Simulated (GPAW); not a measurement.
# Work function of NbSi2N4 monolayer at several levels, part 2 of 3

Aim: the work function of both faces of NbSi2N4 monolayer, and its spread over functionals and bases.

GPAW 26.7.0; GPAW, PAW setups; layer in a repeated cell with vacuum, relaxation of atoms and in-plane cell (the session's first sound run).

So far, upper work function (eV): step 3 (the slab's potential, PBE, GPAW) 5.50; step 4 (revPBE) 5.33.

### 5. Self-consistent run: xc = "RPBE"

The same geometry under RPBE, to see how far the functional moves the levels against the vacuum.

run.py reads:

```python
import json
import numpy as np
from ase import Atoms
from gpaw import GPAW, PW

slab = Atoms(
    ['N', 'Si', 'N', 'Nb', 'N', 'Si', 'N'],
    positions=[
        [-0.00000, -0.00000, 7.00000],
        [-0.00000, 1.69537, 7.51911],
        [-0.00000, 1.69537, 9.27857],
        [-0.00000, -0.00000, 10.54175],
        [-0.00000, 1.69537, 11.80491],
        [-0.00000, 1.69537, 13.56437],
        [-0.00000, -0.00000, 14.08348]],
    cell=[[2.93648, -0.0, 0.0], [-1.46824, 2.54306, 0.0], [0.0, 0.0, 21.0835]],
    pbc=[True, True, False],
    magmoms=[0.0, 0.0, 0.0, 1.0, 0.0, 0.0, 0.0])

slab.calc = GPAW(mode=PW(500), xc='RPBE', kpts={'size': (12, 12, 1), 'gamma': True},
                 occupations={'name': 'fermi-dirac', 'width': 0.05}, nbands='200%',
                 convergence={'density': 1e-05}, maxiter=200,
                 poissonsolver={'dipolelayer': 'xy'},
                 symmetry={'tolerance': 1e-3}, txt='slab.txt')
result = {}
energy = slab.get_potential_energy()
fermi = slab.calc.get_fermi_level()
v = slab.calc.get_electrostatic_potential().mean((0, 1)) - fermi
n = slab.calc.get_pseudo_density().mean((0, 1))
L = slab.cell[2, 2]
z = np.arange(len(v)) * L / len(v)
low, high = slab.positions[:, 2].min(), slab.positions[:, 2].max()
below, above = np.interp([low - 4.8, high + 4.8], z, v)
slopes = [np.interp(x, z, np.gradient(v, z)) for x in (low - 4.8, high + 4.8)]
eps = np.array([[slab.calc.get_eigenvalues(k, s) for k in range(len(slab.calc.get_ibz_k_points()))]
                for s in range(slab.calc.get_number_of_spins())]) - fermi
top, bottom = eps[eps < 0].max(), eps[eps > 0].min()
dipole = slab.get_dipole_moment()[2]
print(f'energy {energy:.4f} eV, Fermi level {fermi:.4f} eV, dipole {dipole:.5f} e A')
print(f'potential 4.8 A off the faces, from the Fermi level: lower {below:.4f} eV, upper {above:.4f} eV')
print(f'slope of the potential there: lower {slopes[0]:.5f}, upper {slopes[1]:.5f} eV/A')
print(f'nearest levels on the mesh: {top:.4f} and {bottom:.4f} eV')
print('magnetic moment', round(slab.get_magnetic_moment(), 3))
result.update(energy=energy, fermi=fermi, dipole=dipole, below=below, above=above, slopes=slopes, edges=[top, bottom],
              z=z.tolist(), v=v.tolist(), n=n.tolist(), positions=slab.positions.tolist(),
              forces=slab.get_forces(apply_constraint=False).tolist(), moments=slab.get_magnetic_moments().tolist())
json.dump(result, open('result.json', 'w'))
```

Started as:

```
> OMP_NUM_THREADS=1 OPENBLAS_NUM_THREADS=1 python run.py
```

Elapsed: 2.1 min, on 1 thread of Arm Neoverse V2, shared host; peak memory 0.32 GiB.

Numbers from this step:

| Property | Result |
| --- | --- |
| levels nearest the Fermi level on the mesh | -0.1134, 0.07830 eV from the Fermi level |
| upper work function | 5.310 eV |
| lower work function | 5.303 eV |
| site moments | 0.003954, 0.009743, 3.00e-4, 0.5739, 3.00e-4, 0.009743, 0.003954 μB |
| sum of the site moments | 0.6019 μB |

The electrostatic potential energy of an electron (without an applied field's), less the Fermi level, planar mean oscillates, so the rows of the table below give means over windows of 1.04 Å about each position, cut where the curve ends. Its maxima inside the range that stand out by 2 % of the span (Å: eV): 8.7: 0.0662, 9.7: -7.92, 11.4: -7.92, 12.4: 0.0686. Its minima: 7.2: -23.0, 9.3: -12.7, 10.5: -27.3, 11.8: -12.6, 13.9: -23.0.

The electrostatic potential energy of an electron (without an applied field's), less the Fermi level, planar mean by z; means over each step:

```
z (Å)  electrostatic potential energy of an electron (without an applied field's), less the Fermi level, planar mean (eV)
 0.52                                                                                                                5.30
 1.56                                                                                                                5.30
 2.60                                                                                                                5.30
 3.64                                                                                                                5.30
 4.68                                                                                                                5.27
 5.72                                                                                                                4.40
 6.76                                                                                                               -11.5
 7.80                                                                                                               -13.8
 8.84                                                                                                               -4.29
 9.88                                                                                                               -13.6
10.92                                                                                                               -18.1
11.96                                                                                                               -6.80
13.00                                                                                                               -8.13
14.04                                                                                                               -17.3
15.08                                                                                                                3.02
16.12                                                                                                                5.23
17.16                                                                                                                5.30
18.20                                                                                                                5.31
19.24                                                                                                                5.31
20.28                                                                                                                5.31
```

The upper face's work function is 5.310 eV, against 5.503 eV in the first plane-wave PBE run at this geometry.

### 6. Self-consistent run: xc = "vdW-DF2"

The same geometry under vdW-DF2, to see how far the functional moves the levels against the vacuum (the van der Waals functionals take revPBE setups).

run.py: that of step 5 with these lines changed.

```diff
@@ -19,3 +19,3 @@
 
-slab.calc = GPAW(mode=PW(500), xc='RPBE', kpts={'size': (12, 12, 1), 'gamma': True},
+slab.calc = GPAW(mode=PW(500), xc='vdW-DF2', kpts={'size': (12, 12, 1), 'gamma': True},
                  occupations={'name': 'fermi-dirac', 'width': 0.05}, nbands='200%',
```

It took 2.5 min on 1 thread; peak memory 0.48 GiB.

This step gave:

```yaml
levels_nearest_the_fermi_level_on_the_mesh: -0.1209, 0.08842 eV from the Fermi level
upper_work_function: 5.905 eV
lower_work_function: 5.898 eV
site_moments: 0.004160, 0.009573, 0.005326, 0.5722, 0.005326, 0.009573, 0.004160 μB
sum_of_the_site_moments: 0.6103 μB
```

The electrostatic potential energy of an electron (without an applied field's), less the Fermi level, planar mean oscillates, so the rows of the table below give means over windows of 1.04 Å about each position, cut where the curve ends. Its maxima inside the range that stand out by 2 % of the span (Å: eV): 8.7: -0.00430, 9.7: -7.91, 11.4: -7.91, 12.4: -0.00189. Its minima: 7.2: -22.7, 9.3: -12.5, 10.5: -27.5, 11.8: -12.5, 13.9: -22.7.

Table of electrostatic potential energy of an electron (without an applied field's), less the Fermi level, planar mean by z; means over each step:

```
z (Å)  electrostatic potential energy of an electron (without an applied field's), less the Fermi level, planar mean (eV)
 0.52                                                                                                                5.90
 1.56                                                                                                                5.90
 2.60                                                                                                                5.90
 3.64                                                                                                                5.89
 4.68                                                                                                                5.85
 5.72                                                                                                                4.88
 6.76                                                                                                               -11.2
 7.80                                                                                                               -13.7
 8.84                                                                                                               -4.29
 9.88                                                                                                               -13.7
10.92                                                                                                               -18.3
11.96                                                                                                               -6.74
13.00                                                                                                               -8.20
14.04                                                                                                               -17.0
15.08                                                                                                                3.43
16.12                                                                                                                5.80
17.16                                                                                                                5.90
18.20                                                                                                                5.90
19.24                                                                                                                5.91
20.28                                                                                                                5.91
```

The upper face's work function is 5.905 eV, against 5.503 eV in the first plane-wave PBE run at this geometry.

### 7. Self-consistent run: xc = "LDA"

The same geometry under LDA, to see how far the functional moves the levels against the vacuum.

run.py: that of step 6 with these lines changed.

```diff
@@ -19,3 +19,3 @@
 
-slab.calc = GPAW(mode=PW(500), xc='vdW-DF2', kpts={'size': (12, 12, 1), 'gamma': True},
+slab.calc = GPAW(mode=PW(500), xc='LDA', kpts={'size': (12, 12, 1), 'gamma': True},
                  occupations={'name': 'fermi-dirac', 'width': 0.05}, nbands='200%',
```

It took 2.6 min on 1 thread; peak memory 0.32 GiB.

This step gave:

* levels nearest the Fermi level on the mesh: -0.03112, 0.04622 eV from the Fermi level
* upper work function: 6.087 eV
* lower work function: 6.080 eV
* sum of the site moments: 0 μB

The electrostatic potential energy of an electron (without an applied field's), less the Fermi level, planar mean oscillates, so the rows of the table below give means over windows of 1.04 Å about each position, cut where the curve ends. Its maxima inside the range that stand out by 2 % of the span (Å: eV): 8.7: 0.751, 9.7: -7.21, 11.4: -7.21, 12.4: 0.753. Its minima: 7.2: -22.3, 9.3: -12.0, 10.5: -26.6, 11.8: -12.0, 13.9: -22.3.

Electrostatic potential energy of an electron (without an applied field's), less the Fermi level, planar mean against z; means over each step:

z (Å), electrostatic potential energy of an electron (without an applied field's), less the Fermi level, planar mean (eV) and a bar from the least value:
```
     0.52        6.1 ##############################
     1.56        6.1 ##############################
     2.60        6.1 ##############################
     3.64        6.1 ##############################
     4.68        6.0 ##############################
     5.72        5.2 #############################
     6.76      -10.8 ########
     7.80      -13.0 ######
     8.84       -3.6 ##################
     9.88      -12.9 ######
    10.92      -17.4 
    11.96       -6.1 ##############
    13.00       -7.4 #############
    14.04      -16.6 #
    15.08        3.8 ###########################
    16.12        6.0 ##############################
    17.16        6.1 ##############################
    18.20        6.1 ##############################
    19.24        6.1 ##############################
    20.28        6.1 ##############################
```

The upper face's work function is 6.087 eV, against 5.503 eV in the first plane-wave PBE run at this geometry.

### 8. OptPBE vdW: xc = "optPBE-vdW"

The same geometry under optPBE-vdW, to see how far the functional moves the levels against the vacuum (the van der Waals functionals take revPBE setups).

run.py: that of step 7 with these lines changed.

```diff
@@ -19,3 +19,3 @@
 
-slab.calc = GPAW(mode=PW(500), xc='LDA', kpts={'size': (12, 12, 1), 'gamma': True},
+slab.calc = GPAW(mode=PW(500), xc='optPBE-vdW', kpts={'size': (12, 12, 1), 'gamma': True},
                  occupations={'name': 'fermi-dirac', 'width': 0.05}, nbands='200%',
```

It took 2.2 min on 1 thread; peak memory 0.48 GiB.

Numbers from this step:

| Item | Value |
| --- | --- |
| levels nearest the Fermi level on the mesh | -0.04041, 0.005171 eV from the Fermi level |
| upper work function | 5.752 eV |
| lower work function | 5.745 eV |
| site moments | 0.003821, 0.008546, 0.002559, 0.5348, 0.002559, 0.008546, 0.003821 μB |
| sum of the site moments | 0.5647 μB |

The electrostatic potential energy of an electron (without an applied field's), less the Fermi level, planar mean oscillates, so the rows of the table below give means over windows of 1.04 Å about each position, cut where the curve ends. Its maxima inside the range that stand out by 2 % of the span (Å: eV): 8.7: 0.232, 9.7: -7.71, 11.4: -7.71, 12.4: 0.234. Its minima: 7.2: -22.7, 9.3: -12.4, 10.5: -27.1, 11.8: -12.4, 13.9: -22.7.

Table of electrostatic potential energy of an electron (without an applied field's), less the Fermi level, planar mean by z; means over each step:

```
z (Å)  electrostatic potential energy of an electron (without an applied field's), less the Fermi level, planar mean (eV)
 0.52                                                                                                                5.75
 1.56                                                                                                                5.75
 2.60                                                                                                                5.74
 3.64                                                                                                                5.74
 4.68                                                                                                                5.70
 5.72                                                                                                                4.78
 6.76                                                                                                               -11.2
 7.80                                                                                                               -13.6
 8.84                                                                                                               -4.10
 9.88                                                                                                               -13.4
10.92                                                                                                               -18.0
11.96                                                                                                               -6.58
13.00                                                                                                               -7.97
14.04                                                                                                               -17.1
15.08                                                                                                                3.37
16.12                                                                                                                5.66
17.16                                                                                                                5.75
18.20                                                                                                                5.75
19.24                                                                                                                5.75
20.28                                                                                                                5.75
```

The upper face's work function is 5.752 eV, against 5.503 eV in the first plane-wave PBE run at this geometry.

### 9. Real-space grid: mode = "fd"

A real-space grid is a second complete basis, so it checks the plane-wave result.

run.py: that of step 8 with these lines changed.

```diff
@@ -3,3 +3,3 @@
 from ase import Atoms
-from gpaw import GPAW, PW
+from gpaw import GPAW
 
@@ -19,3 +19,3 @@
 
-slab.calc = GPAW(mode=PW(500), xc='optPBE-vdW', kpts={'size': (12, 12, 1), 'gamma': True},
+slab.calc = GPAW(mode='fd', h=0.18, xc='PBE', kpts={'size': (12, 12, 1), 'gamma': True},
                  occupations={'name': 'fermi-dirac', 'width': 0.05}, nbands='200%',
```

It took 7.4 min on 1 thread; peak memory 1.1 GiB.

This step gave:

| Property | Result |
| --- | --- |
| dipole along the normal | -2.74e-4 e·Å |
| levels nearest the Fermi level on the mesh | -0.03237, 0.06000 eV from the Fermi level |
| upper work function | 5.522 eV |
| lower work function | 5.515 eV |
| site moments | 0.004055, 0.009084, 0.002485, 0.5457, 0.002485, 0.009084, 0.004055 μB |
| sum of the site moments | 0.5770 μB |

(Part 2 of 3 ends here.)

[Logs are printed without paths, hosts, clocks, repeated set-up lines and the standing remarks that a program may print on its own settings, such as how far it seeks lower states.]

[Hosts, paths, dates, database ids (printed as entryN), source tags and the programs' standing remarks are cut or masked in the printed files.]
